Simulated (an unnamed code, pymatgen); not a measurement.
## Powder indexing, worked

The list is the powder pattern of one crystalline phase, taken with neutrons of λ = 1.225 Å. Its formula is Cr2Tc. Its calculated density is 8.81 g/cm³.

Calculated pattern (pymatgen): kinematic powder neutron diffraction, constant wavelength, bound coherent scattering lengths of natural elements, Lorentz factor 1/(sin² θ cos θ), nuclear scattering alone, isotropic B of 1.44 Å² (Tc) and 1.78 Å² (Cr). Listed are lines of intensity 0.5 or more between 0° and 70°.

```
2θ (°)      I
11.479    9.2
23.076    5.2
29.949    8.3
33.755   26.0
34.263  100.0
34.918   23.5
35.765    1.8
41.287    3.1
41.716    1.6
49.121   11.0
49.353   21.3
50.620    0.9
51.212    5.3
54.939    1.6
58.041    2.0
60.005    1.2
60.705   26.2
60.930   13.1
61.677   12.3
62.198   23.4
62.233    1.1
65.839    0.7
66.054    2.1
```

**Task.** Index the lines, give the cell and say what the absences tell of the space group.

A cell with orthorhombic axes accounts for every line: 1/d² = h²/a² + k²/b² + l²/c². Least squares over the listed lines gives 1/a² = 0.115131, 1/b² = 0.056169 and 1/c² = 0.006665 Å⁻².

```
2θ (°)  1/d² obs     hkl  1/d² calc
11.479   0.02666     002    0.02666
23.076   0.10664     004    0.10664
29.949   0.17797     111    0.17797
33.755   0.22468     020    0.22468
34.263   0.23129     113    0.23128
34.918   0.23994     006    0.23993
35.765   0.25133     022    0.25134
41.287   0.33131     024    0.33131
41.716   0.33792     115    0.33792
49.121   0.46052     200    0.46053
49.353   0.46461     026    0.46461
50.620   0.48718     202    0.48718
51.212   0.49787     117    0.49788
54.939   0.56717     204    0.56716
58.041   0.62732     131    0.62732
60.005   0.66649  0 0 10    0.66648
60.705   0.68064     133    0.68064
60.930   0.68521     220    0.68520
```

(The table shows the first 18 lines; the rest index alike.) Cell: a = 2.9472 Å, b = 4.2194 Å, c = 12.2491 Å; volume 152.3 Å³. The axes may be named in another order, which changes the symbols below.

All indices obey h, k, l all odd or all even, so the lattice is face-centred (F). The space group sets no further condition on zones or rows. Absences alone leave F222, F2mm, Fm2m, Fmm2 and Fmmm; intensities must choose among them.

Z = ρV/(1.6605 M) = 8.81 × 152.3/(1.6605 × 201.99) = 4.00, so Z = 4.

Structure used (Cr₂Tc, Fmmm (no. 69)):

| site | atom | x | y | z |
| --- | --- | --- | --- | --- |
| 4a | Tc | 0 | 0 | 0 |
| 8i | Cr | 1/2 | 0 | 0.1726 |

The structure is made up (other elements in a known structure type) and was relaxed with DFT (PBE) in that symmetry; it need not be stable.

Run times and hardware (Cr2Tc), all on 4 threads of Arm Neoverse V1, shared host:

| program | run | level | atoms | k-mesh | cutoff | wall time |
| --- | --- | --- | --- | --- | --- | --- |
| pymatgen | neutron powder pattern | – | – | – | – | 1.4 s |
| unnamed code | cell relaxation | PBE, spin-polarised | 3 | 11×11×11 | 500 eV | 78 s |

[Logs are printed without paths, hosts, clocks, repeated set-up lines and the standing remarks that a program may print on its own settings, such as how far it seeks lower states.]

[A formula made up here can match a known compound.]
